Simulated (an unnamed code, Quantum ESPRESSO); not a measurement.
# Work function of Ag(110), 7 layers, part 4 of 6

Wanted: work functions and the surface dipole of Ag(110), 7 layers at several levels, with their cost.

Quantum ESPRESSO 7.5; plane-wave DFT, PBE, GBRV ultrasoft pseudopotentials; cross-check by the unnamed code with PAW datasets.

So far. Step 8 (SCF with pw.x: open boundaries by the effective …): The upper level is 4.153 eV against 4.154 eV from the periodic run.

## Step 9: SCF with pw.x: PBE, SG15 norm-conserving

Next, another level on the same atoms.

Level of this step: plane-wave DFT, PBE, SG15 norm-conserving pseudopotentials (Quantum ESPRESSO 7.5).

Input file sg15-pbe.in:

```
&control
  prefix = 'sg15-pbe'
  outdir = './out'
  pseudo_dir = './pseudo'
  calculation = 'scf'
  tprnfor = .true.
/
&system
  ibrav = 0
  nat = 7
  ntyp = 1
  ecutwfc = 60
  ecutrho = 240
  occupations = 'smearing'
  smearing = 'mv'
  degauss = 0.02
/
&electrons
  conv_thr = 1e-07
  mixing_beta = 0.4
  electron_maxstep = 120
  mixing_mode = 'local-TF'
/
ATOMIC_SPECIES
  Ag  107.8682  Ag_ONCV_PBE-1.2.upf
CELL_PARAMETERS angstrom
  4.09000000000000 0.00000000000000 0.00000000000000
  0.00000000000000 2.89206673505298 0.00000000000000
  0.00000000000000 0.00000000000000 24.67620020515894
ATOMIC_POSITIONS crystal
  Ag  0.000000000000 0.000000000000 0.322941719500
  Ag  0.500000000000 0.500000000000 0.378825961200
  Ag  0.000000000000 0.000000000000 0.441399674400
  Ag  0.500000000000 0.500000000000 0.500000000000
  Ag  0.000000000000 0.000000000000 0.558600325600
  Ag  0.500000000000 0.500000000000 0.621174038800
  Ag  0.000000000000 0.000000000000 0.677058280500
K_POINTS automatic
  8 8 1 0 0 0
```

The run is started by

```console
> OMP_NUM_THREADS=1 mpirun -n 4 pw.x -nk 4 -in sg15-pbe.in > sg15-pbe.out
```

What it wrote:

```text
[banner, memory and clock lines left out]
Program PWSCF v.7.5 starts
[citation notice left out]

[...]
Message from routine setup:
[...]
bravais-lattice index     =            0
     lattice parameter (alat)  =       7.7290  a.u.
     unit-cell volume          =    1969.7291 (a.u.)^3
     number of atoms/cell      =            7
     number of atomic types    =            1
     number of electrons       =       133.00
     number of Kohn-Sham states=           80
     kinetic-energy cutoff     =      60.0000  Ry
     charge density cutoff     =     240.0000  Ry
     scf convergence threshold =      1.0E-07
     mixing beta               =       0.4000
     number of iterations used =            8  local-TF  mixing
     Exchange-correlation= PBE
                           (   1   4   3   4   0   0   0)

[...]
PseudoPot. # 1 for Ag read from file:
     ./pseudo/Ag_ONCV_PBE-1.2.upf
     Pseudo is Norm-conserving, Zval = 19.0
     Generated using ONCVPSP code by D. R. Hamann
     Using radial grid of  602 points,  6 beta functions with:
                l(1) =   0
                l(2) =   0
                l(3) =   1
                l(4) =   1
                l(5) =   2
                l(6) =   2

     atomic species   valence    mass     pseudopotential
     Ag               19.00   107.86820     Ag( 1.00)

      8 Sym. Ops., with inversion, found

[...]
number of k points=    25  Marzari-Vanderbilt smearing, width (Ry)=  0.0200
[...]
Dense  grid:   123765 G-vectors     FFT dimensions: (  40,  27, 240)

     Initial potential from superposition of free atoms

     starting charge     132.7266, renormalised to     133.0000

     negative rho (up, down):  2.964E-04 0.000E+00
     Starting wfcs are random

     Self-consistent Calculation

     iteration #  1     ecut=    60.00 Ry     beta= 0.40
     Davidson diagonalization with overlap
     ethr =  1.00E-02,  avg # of iterations = 11.2

     Threshold (ethr) on eigenvalues was too large:
     Diagonalizing with lowered threshold

     Davidson diagonalization with overlap
     ethr =  2.11E-04,  avg # of iterations =  2.5

     total energy              =   -2013.43556645 Ry
     estimated scf accuracy    <       0.30165841 Ry

     iteration #  2     ecut=    60.00 Ry     beta= 0.40
[...]
total energy              =   -2013.38721650 Ry
     estimated scf accuracy    <       0.15457917 Ry

     iteration #  3     ecut=    60.00 Ry     beta= 0.40
[...]
total energy              =   -2013.40367424 Ry
     estimated scf accuracy    <       0.02603125 Ry

     iteration #  4     ecut=    60.00 Ry     beta= 0.40
[...]
total energy              =   -2013.40484902 Ry
     estimated scf accuracy    <       0.01916455 Ry

     iteration #  5     ecut=    60.00 Ry     beta= 0.40
[...]
total energy              =   -2013.40319146 Ry
     estimated scf accuracy    <       0.00631194 Ry

     iteration #  6     ecut=    60.00 Ry     beta= 0.40
[...]
total energy              =   -2013.40409426 Ry
     estimated scf accuracy    <       0.00206851 Ry

[...]
iteration # 11     ecut=    60.00 Ry     beta= 0.40
[...]
negative rho (up, down):  1.413E-05 0.000E+00

[...]
total energy              =   -2013.40403876 Ry
     estimated scf accuracy    <       0.00001826 Ry

     iteration # 12     ecut=    60.00 Ry     beta= 0.40
[...]
negative rho (up, down):  3.340E-06 0.000E+00

[...]
total energy              =   -2013.40404105 Ry
     estimated scf accuracy    <       0.00000114 Ry

     iteration # 13     ecut=    60.00 Ry     beta= 0.40
[...]
negative rho (up, down):  1.555E-05 0.000E+00

[...]
total energy              =   -2013.40404114 Ry
     estimated scf accuracy    <       0.00000010 Ry

     iteration # 14     ecut=    60.00 Ry     beta= 0.40
[...]
End of self-consistent calculation

          k = 0.0000 0.0000 0.0000 ( 15557 PWs)   bands (ev):

   -87.1293 -87.1105 -87.1097 -87.1014 -87.1009 -86.8310 -86.8310 -50.6331
   -50.5943 -50.5931 -50.5824 -50.5722 -50.5527 -50.5468 -50.5376 -50.5329
   -50.5304 -50.5203 -50.5126 -50.5079 -50.5056 -50.4964 -50.2715 -50.2715
   -50.2694 -50.2694 -50.2694 -50.2692  -2.3656  -1.4916  -1.2667  -1.0680
    -0.9745  -0.6797  -0.5801  -0.5126  -0.2593  -0.1348  -0.0651   0.0802
     0.1318   0.2589   0.2988   0.3011   0.3521   0.5490   0.6107   0.6382
     0.6656   0.8299   0.8851   0.9306   1.0908   1.1356   1.2302   1.2913
     1.2923   1.3527   1.4200   1.6287   1.7585   1.8366   1.8939   2.0028
     2.0971   2.1159   3.5108   5.2631   7.2609   7.2690   8.6005   8.7972
     9.4153   9.4523  10.7842  11.0470  11.3813  11.7846  12.2371  13.0269

          k = 0.0000 0.1768 0.0000 ( 15499 PWs)   bands (ev):

   -87.1281 -87.1094 -87.1087 -87.1011 -87.1004 -86.8302 -86.8302 -50.6273
   -50.5944 -50.5905 -50.5852 -50.5704 -50.5565 -50.5523 -50.5405 -50.5395
   -50.5336 -50.5285 -50.5185 -50.5113 -50.5104 -50.5090 -50.2816 -50.2816
   -50.2715 -50.2715 -50.2682 -50.2680  -2.0534  -1.2330  -1.0744  -0.9452
    -0.7743  -0.5348  -0.4383  -0.4158  -0.3417  -0.2742  -0.0122  -0.0000
     0.0212   0.1500   0.1635   0.3166   0.3717   0.3782   0.4817   0.6227
     0.7309   0.8466   1.0111   1.0711   1.1602   1.1694   1.1864   1.2922
     1.3291   1.4565   1.4655   1.5566   1.7094   1.7181   1.8234   1.9864
     2.1110   2.1658   3.7518   5.5856   7.5854   7.9584   8.8918   9.3200
     9.7064   9.7536  11.1646  11.3441  11.6595  11.8620  12.3373  13.1491

[...]
the Fermi energy is     4.9206 ev

!    total energy              =   -2013.40404127 Ry
     estimated scf accuracy    <       0.00000004 Ry
     smearing contrib. (-TS)   =       0.00064438 Ry
     internal energy E=F+TS    =   -2013.40468565 Ry

     The total energy is F=E-TS. E is the sum of the following terms:
     one-electron contribution =  -14857.80295033 Ry
     hartree contribution      =    7432.18826179 Ry
     xc contribution           =    -189.86348299 Ry
     ewald contribution        =    5602.07348587 Ry

     convergence has been achieved in  14 iterations

     Forces acting on atoms (cartesian axes, Ry/au):

     atom    1 type  1   force =     0.00000000    0.00000000    0.00015187
     atom    2 type  1   force =     0.00000000    0.00000000    0.00044665
     atom    3 type  1   force =     0.00000000    0.00000000   -0.00544706
     atom    4 type  1   force =     0.00000000    0.00000000    0.00000000
     atom    5 type  1   force =     0.00000000    0.00000000    0.00544706
     atom    6 type  1   force =     0.00000000    0.00000000   -0.00044665
     atom    7 type  1   force =     0.00000000    0.00000000   -0.00015187

     Total force =     0.007732     Total SCF correction =     0.000179

[...]
```

Numbers from this step:

- free energy: -27393.7575 eV
- Fermi energy: 4.921 eV

## Step 10: Potential by pp.x

Input file sg15-pbe.pot.in:

```
&inputpp
  prefix = 'sg15-pbe'
  outdir = './out'
  filplot = 'sg15-pbe.pot.dat'
  plot_num = 11
/
```

The run is started by

```console
> OMP_NUM_THREADS=1 mpirun -n 4 pp.x -in sg15-pbe.pot.in > sg15-pbe.pot.out
```

Numbers from this step:

| Quantity | Value |
| --- | --- |
| work function of the upper face | 4.128 eV |
| slope of the potential above | 1.32e-4 eV/Å |
| upper vacuum line continued to the top atoms, over the Fermi level | 4.127 eV |
| work function of the lower face | 4.128 eV |
| slope of the potential below | -9.74e-5 eV/Å |
| lower vacuum line continued to the bottom atoms, over the Fermi level | 4.127 eV |

The upper face goes from 4.154 eV (PBE, GBRV) to 4.128 eV, a change of -0.027 eV from the pseudopotentials and their cutoffs.

## Step 11: Self-consistent run: Wu-Cohen, GBRV ultrasoft

Level of this step: plane-wave DFT, Wu-Cohen, GBRV ultrasoft pseudopotentials made under PBE (Quantum ESPRESSO 7.5). input_dft overrides the functional of the files.

gbrv-wc.in, as its differences from the input of step 9:

```diff
@@ -1,3 +1,3 @@
 &control
-  prefix = 'sg15-pbe'
+  prefix = 'gbrv-wc'
   outdir = './out'
@@ -11,4 +11,5 @@
   ntyp = 1
-  ecutwfc = 60
-  ecutrho = 240
+  ecutwfc = 40
+  ecutrho = 200
+  input_dft = 'wc'
   occupations = 'smearing'
@@ -24,3 +25,3 @@
 ATOMIC_SPECIES
-  Ag  107.8682  Ag_ONCV_PBE-1.2.upf
+  Ag  107.8682  ag_pbe_v1.4.uspp.F.UPF
 CELL_PARAMETERS angstrom
```

The run is started by

```console
> OMP_NUM_THREADS=1 mpirun -n 4 pw.x -nk 4 -in gbrv-wc.in > gbrv-wc.out
```

What it wrote:

```text
[banner, memory and clock lines left out]
Program PWSCF v.7.5 starts
[citation notice left out]

[...]
Message from routine setup:
[...]
bravais-lattice index     =            0
     lattice parameter (alat)  =       7.7290  a.u.
     unit-cell volume          =    1969.7291 (a.u.)^3
     number of atoms/cell      =            7
     number of atomic types    =            1
     number of electrons       =       133.00
     number of Kohn-Sham states=           80
     kinetic-energy cutoff     =      40.0000  Ry
     charge density cutoff     =     200.0000  Ry
     scf convergence threshold =      1.0E-07
     mixing beta               =       0.4000
     number of iterations used =            8  local-TF  mixing
     Exchange-correlation= WC
                           (   1   4  11   4   0   0   0)

[...]
PseudoPot. # 1 for Ag read from file:
     ./pseudo/ag_pbe_v1.4.uspp.F.UPF
     Pseudo is Ultrasoft + core correction, Zval = 19.0
     Generated by new atomic code, or converted to UPF format
     Using radial grid of  887 points,  6 beta functions with:
                l(1) =   0
                l(2) =   0
                l(3) =   1
                l(4) =   1
                l(5) =   2
                l(6) =   2
     Q(r) pseudized with  6 coefficients,  rinner =    1.300   1.300   1.300
                                                       1.300   1.300

     atomic species   valence    mass     pseudopotential
     Ag               19.00   107.86820     Ag( 1.00)

      8 Sym. Ops., with inversion, found

[...]
number of k points=    25  Marzari-Vanderbilt smearing, width (Ry)=  0.0200
[...]
Dense  grid:    94179 G-vectors     FFT dimensions: (  36,  25, 216)

     Smooth grid:    67079 G-vectors     FFT dimensions: (  32,  24, 192)

     Initial potential from superposition of free atoms

     starting charge     129.4997, renormalised to     133.0000

     negative rho (up, down):  4.519E-03 0.000E+00
     Starting wfcs are   91 randomized atomic wfcs

     Self-consistent Calculation

     iteration #  1     ecut=    40.00 Ry     beta= 0.40
     Davidson diagonalization with overlap
     ethr =  1.00E-02,  avg # of iterations =  6.5

     negative rho (up, down):  4.643E-02 0.000E+00

     total energy              =   -2068.31264719 Ry
     estimated scf accuracy    <      12.32967436 Ry

     iteration #  2     ecut=    40.00 Ry     beta= 0.40
[...]
negative rho (up, down):  6.761E-02 0.000E+00

[...]
total energy              =   -2068.00310536 Ry
     estimated scf accuracy    <       2.32702478 Ry

     iteration #  3     ecut=    40.00 Ry     beta= 0.40
[...]
negative rho (up, down):  6.600E-02 0.000E+00

[...]
total energy              =   -2068.34847731 Ry
     estimated scf accuracy    <       0.04454970 Ry

     iteration #  4     ecut=    40.00 Ry     beta= 0.40
[...]
negative rho (up, down):  5.853E-02 0.000E+00

[...]
total energy              =   -2068.34580629 Ry
     estimated scf accuracy    <       0.01920006 Ry

     iteration #  5     ecut=    40.00 Ry     beta= 0.40
[...]
negative rho (up, down):  5.547E-02 0.000E+00

[...]
total energy              =   -2068.34615994 Ry
     estimated scf accuracy    <       0.00810733 Ry

     iteration #  6     ecut=    40.00 Ry     beta= 0.40
[...]
negative rho (up, down):  4.002E-02 0.000E+00

[...]
total energy              =   -2068.34358483 Ry
     estimated scf accuracy    <       0.00715866 Ry

[...]
iteration # 12     ecut=    40.00 Ry     beta= 0.40
[...]
negative rho (up, down):  3.639E-03 0.000E+00

[...]
total energy              =   -2068.34086166 Ry
     estimated scf accuracy    <       0.00001582 Ry

     iteration # 13     ecut=    40.00 Ry     beta= 0.40
[...]
negative rho (up, down):  3.814E-03 0.000E+00

[...]
total energy              =   -2068.34086150 Ry
     estimated scf accuracy    <       0.00000224 Ry

     iteration # 14     ecut=    40.00 Ry     beta= 0.40
[...]
negative rho (up, down):  3.739E-03 0.000E+00

[...]
total energy              =   -2068.34086199 Ry
     estimated scf accuracy    <       0.00000025 Ry

     iteration # 15     ecut=    40.00 Ry     beta= 0.40
[...]
negative rho (up, down):  3.734E-03 0.000E+00

[...]
End of self-consistent calculation

          k = 0.0000 0.0000 0.0000 (  8489 PWs)   bands (ev):

   -87.3691 -87.3467 -87.3461 -87.3378 -87.3371 -87.0560 -87.0560 -50.8780
   -50.8391 -50.8377 -50.8253 -50.8162 -50.7973 -50.7920 -50.7835 -50.7757
   -50.7733 -50.7637 -50.7565 -50.7517 -50.7486 -50.7415 -50.5104 -50.5104
   -50.5064 -50.5063 -50.5009 -50.5009  -2.8385  -1.9541  -1.6250  -1.4230
    -1.3264  -1.0626  -0.9670  -0.8685  -0.6113  -0.4731  -0.4035  -0.2544
    -0.2133  -0.0772  -0.0300  -0.0299   0.0076   0.2267   0.2734   0.3016
     0.3335   0.5121   0.5675   0.6117   0.7766   0.8216   0.9184   0.9716
     0.9830   1.0418   1.1057   1.3240   1.4569   1.5361   1.5912   1.7075
     1.7558   1.8211   3.1313   4.8809   6.8076   6.9009   7.8751   8.3604
     8.6964   8.7658  10.3619  10.4141  10.7192  11.3547  11.8087  12.5746

          k = 0.0000 0.1768 0.0000 (  8475 PWs)   bands (ev):

   -87.3679 -87.3456 -87.3452 -87.3375 -87.3366 -87.0552 -87.0552 -50.8724
   -50.8403 -50.8338 -50.8284 -50.8144 -50.8013 -50.7966 -50.7860 -50.7835
   -50.7764 -50.7717 -50.7624 -50.7550 -50.7539 -50.7538 -50.5131 -50.5131
   -50.5092 -50.5091 -50.5062 -50.5062  -2.5247  -1.6891  -1.4313  -1.2972
    -1.1240  -0.9248  -0.7911  -0.7775  -0.6828  -0.6153  -0.3504  -0.3350
    -0.3155  -0.2122  -0.1914  -0.0137   0.0397   0.0488   0.1561   0.2997
     0.4080   0.5251   0.6841   0.7543   0.8452   0.8483   0.8673   0.9792
     1.0129   1.1484   1.1558   1.2471   1.4058   1.4130   1.5217   1.6865
     1.8163   1.8166   3.3648   5.2026   7.2178   7.5158   8.1593   8.8863
     8.9872   9.0705  10.7246  10.7414  11.0016  11.4143  11.8959  12.6998

[...]
the Fermi energy is     4.5099 ev

!    total energy              =   -2068.34086206 Ry
     estimated scf accuracy    <          4.1E-09 Ry
     smearing contrib. (-TS)   =       0.00053579 Ry
     internal energy E=F+TS    =   -2068.34139785 Ry

     The total energy is F=E-TS. E is the sum of the following terms:
     one-electron contribution =  -14949.82444328 Ry
     hartree contribution      =    7481.00038884 Ry
     xc contribution           =    -201.59082929 Ry
     ewald contribution        =    5602.07348587 Ry

     convergence has been achieved in  15 iterations

     negative rho (up, down):  3.734E-03 0.000E+00

     Forces acting on atoms (cartesian axes, Ry/au):

     atom    1 type  1   force =     0.00000000    0.00000000    0.01508331
     atom    2 type  1   force =     0.00000000    0.00000000    0.00256080
     atom    3 type  1   force =     0.00000000    0.00000000   -0.00492771
     atom    4 type  1   force =     0.00000000    0.00000000    0.00000000
     atom    5 type  1   force =     0.00000000    0.00000000    0.00492771
     atom    6 type  1   force =     0.00000000    0.00000000   -0.00256080
     atom    7 type  1   force =     0.00000000    0.00000000   -0.01508331

     Total force =     0.022731     Total SCF correction =     0.000476

[...]
```

This step gave:

- free energy: -28141.2110 eV
- Fermi energy: 4.510 eV

## Step 12: Electrostatic potential

Input file gbrv-wc.pot.in:

```
&inputpp
  prefix = 'gbrv-wc'
  outdir = './out'
  filplot = 'gbrv-wc.pot.dat'
  plot_num = 11
/
```

The run is started by

```console
> OMP_NUM_THREADS=1 mpirun -n 4 pp.x -in gbrv-wc.pot.in > gbrv-wc.pot.out
```

This step gave:

| Item | Value |
| --- | --- |
| work function of the upper face | 4.263 eV |
| slope of the potential above | 1.99e-4 eV/Å |
| upper vacuum line continued to the top atoms, over the Fermi level | 4.262 eV |
| work function of the lower face | 4.263 eV |
| slope of the potential below | -1.44e-4 eV/Å |
| lower vacuum line continued to the bottom atoms, over the Fermi level | 4.263 eV |

The upper face goes from 4.154 eV (PBE, GBRV) to 4.263 eV, a change of +0.109 eV.

(Continued in part 5 of 6.)

[Logs are printed without paths, hosts, clocks, repeated set-up lines and the standing remarks that a program may print on its own settings, such as how far it seeks lower states.]

[Hosts, paths, dates, database ids (printed as entryN), source tags and the programs' standing remarks are cut or masked in the printed files.]

[Maps of the electrostatic potential energy from the unnamed code leave out the sawtooth potential of an applied field or a dipole correction, so their vacuum need not be flat; planar profiles and work functions include it.]
